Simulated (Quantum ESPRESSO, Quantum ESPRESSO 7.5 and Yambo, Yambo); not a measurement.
## A GW chain in Yambo: Te2Pt (1T monolayer)

Wanted: ground state, empty states, screening and self-energy for Te2Pt (1T monolayer).

Calculated with Quantum ESPRESSO 7.5 and Yambo 5.3.0; PBE and many-body steps on it, plane waves.

**1. Starting point**

The cell holds 3 atoms: 1 Pt and 2 Te. Its edges and angles: a = 4.026 Å, b = 4.026 Å, c = 16.000 Å, α = 90.0°, β = 90.0°, γ = 120.0°. Vacuum lies along c.

The structure was relaxed with PBE. The runs that relaxed it are not among those shown. Spin-orbit coupling is left out unless a step names it.

**2. Ground state**

This step: Quantum ESPRESSO 7.5; DFT, PBE, plane waves, norm-conserving pseudopotentials.

The ground-state density comes first.

pw.in reads:

```
&control
  calculation = 'scf'
  prefix = 'x'
  outdir = 'o'
  pseudo_dir = 'pseudo'
/
&system
  ibrav = 0
  nat = 3
  ntyp = 2
  ecutwfc = 88.0
  nbnd = 38
  force_symmorphic = .true.
/
&electrons
  conv_thr = 1e-10
  electron_maxstep = 80
  mixing_beta = 0.5
/
ATOMIC_SPECIES
  Pt 195.08 Pt.upf
  Te 127.6 Te.upf
CELL_PARAMETERS angstrom
  4.0263586839 0.0000000000 0.0000000000
  -2.0131793420 3.4869289050 0.0000000000
  0.0000000000 0.0000000000 16.0000000000
ATOMIC_POSITIONS crystal
  Pt 0.0000000000 0.0000000000 0.5000000000
  Te 0.3333333333 0.6666666667 0.5870231947
  Te 0.6666666667 0.3333333333 0.4129768053
K_POINTS automatic
  9 9 1 0 0 0
```

On the command line:

```
$ OMP_NUM_THREADS=1 mpirun -n 4 pw.x -nk 4 -in pw.in > pw.out
```

Log:

```text
Program PWSCF v.7.5 starts

     This program is part of the open-source Quantum ESPRESSO suite
     for quantum simulation of materials; please cite
         "P. Giannozzi et al., J. Phys.:Condens. Matter 21 395502 (2009);
         "P. Giannozzi et al., J. Phys.:Condens. Matter 29 465901 (2017);
         "P. Giannozzi et al., J. Chem. Phys. 152 154105 (2020);
     in publications or presentations arising from this work. More details at
     Message from routine setup:
     using ibrav=0 with symmetry is DISCOURAGED, use correct ibrav instead

     G-vector sticks info

     bravais-lattice index     =            0
     lattice parameter (alat)  =       7.6087  a.u.
     unit-cell volume          =    1515.9055 (a.u.)^3
     number of atoms/cell      =            3
     number of atomic types    =            2
     number of electrons       =        66.00
     number of Kohn-Sham states=           38
     kinetic-energy cutoff     =      88.0000  Ry
     charge density cutoff     =     352.0000  Ry
     scf convergence threshold =      1.0E-10
     mixing beta               =       0.5000
     number of iterations used =            8  plain     mixing
     Exchange-correlation= PBE
                           (   1   4   3   4   0   0   0)

     celldm(1)=   7.608715  celldm(2)=   0.000000  celldm(3)=   0.000000
     celldm(4)=   0.000000  celldm(5)=   0.000000  celldm(6)=   0.000000

     crystal axes: (cart. coord. in units of alat)
               a(1) = (   1.000000   0.000000   0.000000 )
               a(2) = (  -0.500000   0.866025   0.000000 )
               a(3) = (   0.000000   0.000000   3.973814 )

     reciprocal axes: (cart. coord. in units 2 pi/alat)
               b(1) = (  1.000000  0.577350 -0.000000 )
               b(2) = (  0.000000  1.154701  0.000000 )
               b(3) = (  0.000000 -0.000000  0.251647 )
     Pseudo is Norm-conserving + core correction, Zval = 18.0
     Generated using ONCVPSP code by D. R. Hamann
     Using radial grid of 1374 points,  8 beta functions with:
     Pseudo is Norm-conserving + core correction, Zval = 24.0
     Generated using ONCVPSP code by D. R. Hamann
     Using radial grid of 1294 points,  8 beta functions with:
     Pt               18.00   195.08000     Pt( 1.00)
     Te               24.00   127.60000     Te( 1.00)

     12 Sym. Ops., with inversion, found

   Cartesian axes

     site n.     atom                  positions (alat units)
         1        Pt     tau(   1) = (   0.0000000   0.0000000   1.9869069  )
         2        Te     tau(   2) = (  -0.0000000   0.5773503   2.3327209  )
         3        Te     tau(   3) = (   0.5000000   0.2886751   1.6410930  )

     number of k points=    12
                       cart. coord. in units 2pi/alat
        k(    1) = (   0.0000000   0.0000000   0.0000000), wk =   0.0246914
        k(    2) = (   0.0000000   0.1283001   0.0000000), wk =   0.1481481
        k(    3) = (   0.0000000   0.2566001   0.0000000), wk =   0.1481481
        k(    4) = (   0.0000000   0.3849002   0.0000000), wk =   0.1481481
        k(    5) = (   0.0000000   0.5132002   0.0000000), wk =   0.1481481
        k(    6) = (   0.1111111   0.1924501   0.0000000), wk =   0.1481481
        k(    7) = (   0.1111111   0.3207501   0.0000000), wk =   0.2962963
        k(    8) = (   0.1111111   0.4490502   0.0000000), wk =   0.2962963
        k(    9) = (   0.1111111   0.5773503   0.0000000), wk =   0.1481481
        k(   10) = (   0.2222222   0.3849002   0.0000000), wk =   0.1481481
        k(   11) = (   0.2222222   0.5132002   0.0000000), wk =   0.2962963
        k(   12) = (   0.3333333   0.5773503   0.0000000), wk =   0.0493827

     Dense  grid:   168973 G-vectors     FFT dimensions: (  45,  45, 192)

     Initial potential from superposition of free atoms

     starting charge      65.9994, renormalised to      66.0000
     Starting wfcs are   36 randomized atomic wfcs +    2 random wfcs

     per-process dynamical memory:   151.1 Mb

     Self-consistent Calculation

     iteration #  1     ecut=    88.00 Ry     beta= 0.50

     Threshold (ethr) on eigenvalues was too large:
     Diagonalizing with lowered threshold

     total energy              =   -1383.18932970 Ry
     estimated scf accuracy    <       0.17128718 Ry

     iteration #  2     ecut=    88.00 Ry     beta= 0.50

     total energy              =   -1383.20582692 Ry
     estimated scf accuracy    <       0.27964300 Ry

     iteration #  3     ecut=    88.00 Ry     beta= 0.50

     total energy              =   -1383.25156408 Ry
     estimated scf accuracy    <       0.00750515 Ry

     iteration #  4     ecut=    88.00 Ry     beta= 0.50

     total energy              =   -1383.25209992 Ry
     estimated scf accuracy    <       0.00086261 Ry

     iteration #  5     ecut=    88.00 Ry     beta= 0.50

     total energy              =   -1383.25216086 Ry
     estimated scf accuracy    <       0.00002325 Ry

     iteration #  6     ecut=    88.00 Ry     beta= 0.50

     total energy              =   -1383.25216592 Ry
     estimated scf accuracy    <       0.00000224 Ry

     iteration #  7     ecut=    88.00 Ry     beta= 0.50

     total energy              =   -1383.25216647 Ry
     estimated scf accuracy    <       0.00000022 Ry

     iteration #  8     ecut=    88.00 Ry     beta= 0.50

     total energy              =   -1383.25216653 Ry
     estimated scf accuracy    <       0.00000003 Ry

     iteration #  9     ecut=    88.00 Ry     beta= 0.50

     total energy              =   -1383.25216653 Ry
     estimated scf accuracy    <          5.6E-09 Ry

     iteration # 10     ecut=    88.00 Ry     beta= 0.50

     total energy              =   -1383.25216653 Ry
     estimated scf accuracy    <          2.5E-10 Ry

     iteration # 11     ecut=    88.00 Ry     beta= 0.50

     End of self-consistent calculation

          k = 0.0000 0.0000 0.0000 ( 21151 PWs)   bands (ev):

  -157.9949-157.9949-108.0259-108.0259-108.0259-108.0259-107.9931-107.9930
   -97.2681 -51.4217 -51.4217 -51.3588 -35.2884 -35.2884 -35.2870 -35.2870
   -35.2623 -35.2623 -35.2537 -35.2537 -35.2470 -35.2470 -11.1542  -9.2208
    -3.4050  -3.3887  -3.3887  -1.6520  -1.6520  -0.2849   0.9562   1.5901
     1.5901   3.9098   3.9098   5.3503   5.7237   6.4042

          k = 0.0000 0.1283 0.0000 ( 21199 PWs)   bands (ev):

  -157.9949-157.9949-108.0259-108.0259-108.0259-108.0259-107.9931-107.9930
   -97.2680 -51.4220 -51.4218 -51.3587 -35.2883 -35.2882 -35.2875 -35.2869
   -35.2623 -35.2622 -35.2544 -35.2537 -35.2470 -35.2468 -11.0247  -9.2169
    -3.4202  -3.3255  -3.2935  -1.7709  -1.7100  -0.5300   1.1183   1.2264
     1.4734   3.1108   3.7376   5.6815   6.1219   6.5901

          k = 0.0000 0.2566 0.0000 ( 21162 PWs)   bands (ev):

  -157.9949-157.9949-108.0259-108.0259-108.0259-108.0259-107.9931-107.9930
   -97.2680 -51.4230 -51.4220 -51.3587 -35.2881 -35.2876 -35.2870 -35.2858
   -35.2620 -35.2614 -35.2559 -35.2540 -35.2462 -35.2458 -10.6594  -9.2149
    -3.4533  -3.1730  -3.0204  -2.2504  -1.7949  -1.0058   0.5432   1.0346
     1.2869   2.3442   3.5677   5.7329   6.2650   6.5641

          k = 0.0000 0.3849 0.0000 ( 21134 PWs)   bands (ev):

     [... further k-points ...]

     highest occupied, lowest unoccupied level (ev):     1.5901    2.3442

!    total energy              =   -1383.25216653 Ry
     estimated scf accuracy    <          5.0E-12 Ry

     The total energy is the sum of the following terms:
     one-electron contribution =   -3767.72520715 Ry
     hartree contribution      =    1841.59822178 Ry
     xc contribution           =    -192.16546556 Ry
     ewald contribution        =     735.04028440 Ry

     convergence has been achieved in  11 iterations

     XML data file, charge density, pseudopotentials, collected wavefunctions

=------------------------------------------------------------------------------=
   JOB DONE.
=------------------------------------------------------------------------------=
```

Wall time 66 s (4 MPI ranks of Arm Neoverse V1, shared host); peak memory 0.97 GiB; 4.4 min of CPU time.

This step gave:

```
total energy               : -18820.1045 eV
gap                        : 0.7540 eV
k of the valence top       : 0, 0, 0
k of the conduction bottom : 0, 0.2222, 0
least direct gap           : 1.057 eV
```

The gap is indirect, with the least direct gap 0.30 eV higher.

**3. Bands along the symmetry lines**

The cheap functional maps the bands first; the places of the edges decide which points the dearer methods must see.

pw.in reads:

```
&control
  calculation = 'bands'
  prefix = 'x'
  outdir = 'o'
  pseudo_dir = 'pseudo'
/
&system
  ibrav = 0
  nat = 3
  ntyp = 2
  ecutwfc = 88.0
  nbnd = 39
  force_symmorphic = .true.
/
&electrons
  conv_thr = 1e-9
  electron_maxstep = 80
  diago_full_acc = .true.
  diago_thr_init = 5e-6
/
ATOMIC_SPECIES
  Pt 195.08 Pt.upf
  Te 127.6 Te.upf
CELL_PARAMETERS angstrom
  4.0263586839 0.0000000000 0.0000000000
  -2.0131793420 3.4869289050 0.0000000000
  0.0000000000 0.0000000000 16.0000000000
ATOMIC_POSITIONS crystal
  Pt 0.0000000000 0.0000000000 0.5000000000
  Te 0.3333333333 0.6666666667 0.5870231947
  Te 0.6666666667 0.3333333333 0.4129768053
K_POINTS crystal
  25
  0.00000000 0.00000000 0.00000000 1
  0.06250000 0.00000000 0.00000000 1
  0.12500000 0.00000000 0.00000000 1
  0.18750000 0.00000000 0.00000000 1
  0.25000000 0.00000000 0.00000000 1
  0.31250000 0.00000000 0.00000000 1
  0.37500000 0.00000000 0.00000000 1
  0.43750000 0.00000000 0.00000000 1
  0.50000000 0.00000000 0.00000000 1
  0.47916667 0.04166667 0.00000000 1
  0.45833333 0.08333333 0.00000000 1
  0.43750000 0.12500000 0.00000000 1
  0.41666666 0.16666666 0.00000000 1
  0.39583333 0.20833333 0.00000000 1
  0.37500000 0.25000000 0.00000000 1
  0.35416666 0.29166666 0.00000000 1
  0.33333333 0.33333333 0.00000000 1
  0.29166666 0.29166666 0.00000000 1
  0.25000000 0.25000000 0.00000000 1
  0.20833333 0.20833333 0.00000000 1
  0.16666666 0.16666666 0.00000000 1
  0.12500000 0.12500000 0.00000000 1
  0.08333333 0.08333333 0.00000000 1
  0.04166667 0.04166667 0.00000000 1
  0.00000000 0.00000000 0.00000000 1
```

Log:

```text
[banner, memory and clock lines left out]
Program PWSCF v.7.5 starts

     Atomic positions and unit cell read from directory:
     o/x.save/

     Message from routine setup:
     using ibrav=0 with symmetry is DISCOURAGED, use correct ibrav instead

     G-vector sticks info

     bravais-lattice index     =            0
     lattice parameter (alat)  =       7.6087  a.u.
     unit-cell volume          =    1515.9055 (a.u.)^3
     number of atoms/cell      =            3
     number of atomic types    =            2
     number of electrons       =        66.00
     number of Kohn-Sham states=           39
     kinetic-energy cutoff     =      88.0000  Ry
     charge density cutoff     =     352.0000  Ry
     Exchange-correlation= PBE
                           (   1   4   3   4   0   0   0)

     celldm(1)=   7.608715  celldm(2)=   0.000000  celldm(3)=   0.000000
     celldm(4)=   0.000000  celldm(5)=   0.000000  celldm(6)=   0.000000

     crystal axes: (cart. coord. in units of alat)
               a(1) = (   1.000000   0.000000   0.000000 )
               a(2) = (  -0.500000   0.866025   0.000000 )
               a(3) = (   0.000000   0.000000   3.973814 )

     reciprocal axes: (cart. coord. in units 2 pi/alat)
               b(1) = (  1.000000  0.577350 -0.000000 )
               b(2) = (  0.000000  1.154701  0.000000 )
               b(3) = (  0.000000 -0.000000  0.251647 )
     Pseudo is Norm-conserving + core correction, Zval = 18.0
     Generated using ONCVPSP code by D. R. Hamann
     Using radial grid of 1374 points,  8 beta functions with:
     Pseudo is Norm-conserving + core correction, Zval = 24.0
     Generated using ONCVPSP code by D. R. Hamann
     Using radial grid of 1294 points,  8 beta functions with:
     Pt               18.00   195.08000     Pt( 1.00)
     Te               24.00   127.60000     Te( 1.00)

     12 Sym. Ops., with inversion, found

   Cartesian axes

     site n.     atom                  positions (alat units)
         1        Pt     tau(   1) = (   0.0000000   0.0000000   1.9869069  )
         2        Te     tau(   2) = (  -0.0000000   0.5773503   2.3327209  )
         3        Te     tau(   3) = (   0.5000000   0.2886751   1.6410930  )

     number of k points=    25
                       cart. coord. in units 2pi/alat
        k(    1) = (   0.0000000   0.0000000   0.0000000), wk =   0.0800000
        k(    2) = (   0.0625000   0.0360844   0.0000000), wk =   0.0800000
        k(    3) = (   0.1250000   0.0721688   0.0000000), wk =   0.0800000
[...]
[... 13 further rows ...]
        k(   24) = (   0.0416667   0.0721688   0.0000000), wk =   0.0800000
        k(   25) = (   0.0000000   0.0000000   0.0000000), wk =   0.0800000

     Dense  grid:   168973 G-vectors     FFT dimensions: (  45,  45, 192)

     The potential is recalculated from file :
     o/x.save/charge-density

     Starting wfcs are   36 randomized atomic wfcs +    3 random wfcs

     Band Structure Calculation

     End of band structure calculation

          k = 0.0000 0.0000 0.0000 ( 21151 PWs)   bands (ev):

  -157.9949-157.9949-108.0259-108.0259-108.0259-108.0259-107.9931-107.9930
   -97.2681 -51.4217 -51.4217 -51.3588 -35.2884 -35.2884 -35.2870 -35.2870
   -35.2623 -35.2623 -35.2537 -35.2537 -35.2471 -35.2470 -11.1542  -9.2208
    -3.4050  -3.3887  -3.3887  -1.6520  -1.6520  -0.2849   0.9562   1.5901
     1.5901   3.9098   3.9098   5.3503   5.7237   6.4043   6.6160

          k = 0.0625 0.0361 0.0000 ( 21163 PWs)   bands (ev):

  -157.9949-157.9949-108.0259-108.0259-108.0259-108.0259-107.9931-107.9930
[...]
1.5563   3.5907   3.8442   5.4730   5.9173   6.5411   6.7035

          k = 0.1250 0.0722 0.0000 ( 21189 PWs)   bands (ev):

  -157.9949-157.9949-108.0259-108.0259-108.0259-108.0259-107.9931-107.9930
[...]
1.4382   2.9677   3.7064   5.7488   6.1733   6.5244   7.0140

[...]
k = 0.0417 0.0722 0.0000 ( 21175 PWs)   bands (ev):

  -157.9949-157.9949-108.0259-108.0259-108.0259-108.0259-107.9931-107.9930
[...]
1.5428   3.5180   3.8071   5.5099   5.9634   6.5930   6.7251

          k = 0.0000 0.0000 0.0000 ( 21151 PWs)   bands (ev):

  -157.9949-157.9949-108.0259-108.0259-108.0259-108.0259-107.9931-107.9930
[...]
-35.2623 -35.2623 -35.2537 -35.2537 -35.2471 -35.2470 -11.1542  -9.2208
    -3.4050  -3.3887  -3.3887  -1.6520  -1.6520  -0.2849   0.9562   1.5901
     1.5901   3.9098   3.9098   5.3503   5.7237   6.4044   6.6160

     XML data file, pseudopotentials, collected wavefunctions
```

The job ended after 32 s (4 MPI ranks; peak memory 0.78 GiB; 2.1 min of CPU time).

Numbers from this step:

| Item | Value |
| --- | --- |
| gap | 0.7896 eV |
| k of the valence top | 0, 0, 0 |
| k of the conduction bottom | 0.25, 0.25, 0 |
| least direct gap | 1.088 eV |

The gap is 0.790 eV, +0.036 eV from the run before at this level.

The electronic bands at the labelled points (eV, zero at the top of the highest filled band):

```
  point  band 30  band 31  band 32  band 33  band 34  band 35  band 36  band 37
      Γ    -1.88    -0.63     0.00     0.00     2.32     2.32     3.76     4.13
halfway    -2.67    -1.23    -0.71    -0.44     0.80     1.97     3.93     4.83
      M    -2.83    -2.53    -2.03    -1.60     1.67     2.06     3.16     5.03
halfway    -2.90    -2.73    -1.57    -1.55     1.22     1.52     3.95     6.04
      K    -3.02    -2.43    -1.63    -1.63     1.08     1.08     4.40     6.58
halfway    -2.78    -1.33    -1.31    -0.31     1.05     1.31     4.69     5.11
      Γ    -1.88    -0.63     0.00     0.00     2.32     2.32     3.76     4.13
```

(Continued in part 2 of 3.)

[Paths, hosts, dates, memory and timing lines, banners, echoed tables and standing remarks are left out of the program output.]

[Logs are printed without paths, hosts, clocks, repeated set-up lines and the standing remarks that a program may print on its own settings, such as how far it seeks lower states.]

[Runs of the session that timed out or met a known fault of the program may be left out.]

[Hosts, paths, dates, database ids (printed as entryN), source tags and the programs' standing remarks are cut or masked in the printed files.]
